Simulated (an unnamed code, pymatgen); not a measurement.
# Thermal motion in the pattern of Mg₂V₂Bi

Space group I4/mmm (no. 139), a = 4.1384 Å, c = 12.1375 Å.

```
site  atom    x    y       z
  2a    Bi    0    0       0
  4e     V  1/2  1/2  0.0716
  4d    Mg  1/2    0     1/4
```

A made-up structure: cell and coordinates come from a PBEsol relaxation of a made-up starting structure.

Calculated with pymatgen: kinematic powder X-ray diffraction, neutral independent atoms without anomalous dispersion, Lorentz-polarisation factor of an unpolarised beam without monochromator.

Radiation: Cu Kα1 X-rays, λ = 1.54056 Å; lines of intensity 2 or more, those present in all columns. Columns: (0) no thermal factor; (1) isotropic B of 0.5 Å² (Bi), 1.03 Å² (V) and 1.32 Å² (Mg); (2) isotropic B of 1 Å² (Bi), 2.06 Å² (V) and 2.64 Å² (Mg); (3) larger B, to be found. The cell is held.

```
2θ (°)  hkl  s² (Å⁻²)  I (0)  I (1)  I (2)  I (3)
 14.58  002    0.0068   85.5   89.5   93.8  100.0
 22.68  101    0.0163   32.8   34.5   36.3   39.1
 29.41  004    0.0272   19.5   19.9   20.2   20.4
 30.52  110    0.0292   42.1   43.0   43.9   44.5
 30.88  103    0.0299   42.1   43.2   44.4   45.4
 33.98  112    0.0360  100.0  100.0  100.0   97.3
 42.90  114    0.0563    9.3    9.7   10.1   10.4
 43.17  105    0.0570   36.4   35.8   35.2   33.0
 43.71  200    0.0584   30.8   29.7   28.7   26.0
 46.32  202    0.0652   19.5   19.4   19.2   18.4
 49.80  211    0.0747   10.0   10.3   10.6   10.8
 53.56  204    0.0855   15.2   14.4   13.6   12.0
 54.48  213    0.0883   18.1   17.6   17.2   15.8
 55.15  116    0.0903    7.5    7.2    7.0    6.4
 57.59  107    0.0978   19.8   18.3   17.0   14.3
 63.12  215    0.1154   23.5   21.5   19.7   16.2
 63.53  220    0.1168    9.9    8.8    7.8    6.0
 65.58  222    0.1236    7.0    6.6    6.2    5.3
 68.39  301    0.1331    2.2    2.2    2.2    2.0
 71.53  224    0.1439    6.5    5.8    5.1    4.0
 72.11  310    0.1460    7.1    6.4    5.8    4.6
 72.31  303    0.1466    4.1    3.8    3.5    2.9
 73.84  109    0.1521    7.4    6.5    5.7    4.3
 74.05  312    0.1528   20.6   17.5   14.9   10.7
 75.00  217    0.1561   18.1   15.6   13.4    9.8
 79.73  314    0.1731    3.6    3.6    3.5    3.0
 79.92  305    0.1738    6.1    5.2    4.5    3.2
 84.77  321    0.1915    2.7    2.6    2.5    2.2
 88.47  323    0.2050    5.2    4.6    4.0    2.9
 89.02  316    0.2071    4.5    3.9    3.4    2.5
 89.94  219    0.2105    9.5    7.8    6.4    4.2
 91.05  307    0.2145    5.8    4.7    3.8    2.4
 95.86  325    0.2322    8.7    7.0    5.6    3.5
104.50  413    0.2634    4.5    3.7    3.1    2.0
```

**Question.** What mean B follows from the first and last columns?

ln(I/I₀) falls as −2B s², with s = sin θ/λ. The slope over the lines that keep I > 1.5 is -4.09 Å², so B ≈ 2.04 Å². The last column used isotropic B of 2 Å² (Bi), 4.12 Å² (V) and 5.28 Å² (Mg); the stronger scatterers weigh most. In terms of ⟨u²⟩ = B/8π², that is 0.0259 Å².

Wall times in the study that this comes from, which may hold more runs than are used here (Mg2V2Bi), all on 4 threads of Intel Xeon 6975P-C (Granite Rapids), shared host:

| program | run | level | atoms | k-mesh | cutoff | runs | wall time |
| --- | --- | --- | --- | --- | --- | --- | --- |
| pymatgen | X-ray powder pattern | – | – | – | – | 4 | 0.98 to 1.3 s each |
| unnamed code | cell relaxation | PBEsol, spin-polarised | 5 | 9×9×9 | 420 eV | 1 | 1.8 min |

[Logs are printed without paths, hosts, clocks, repeated set-up lines and the standing remarks that a program may print on its own settings, such as how far it seeks lower states.]

[A formula made up here can match a known compound.]
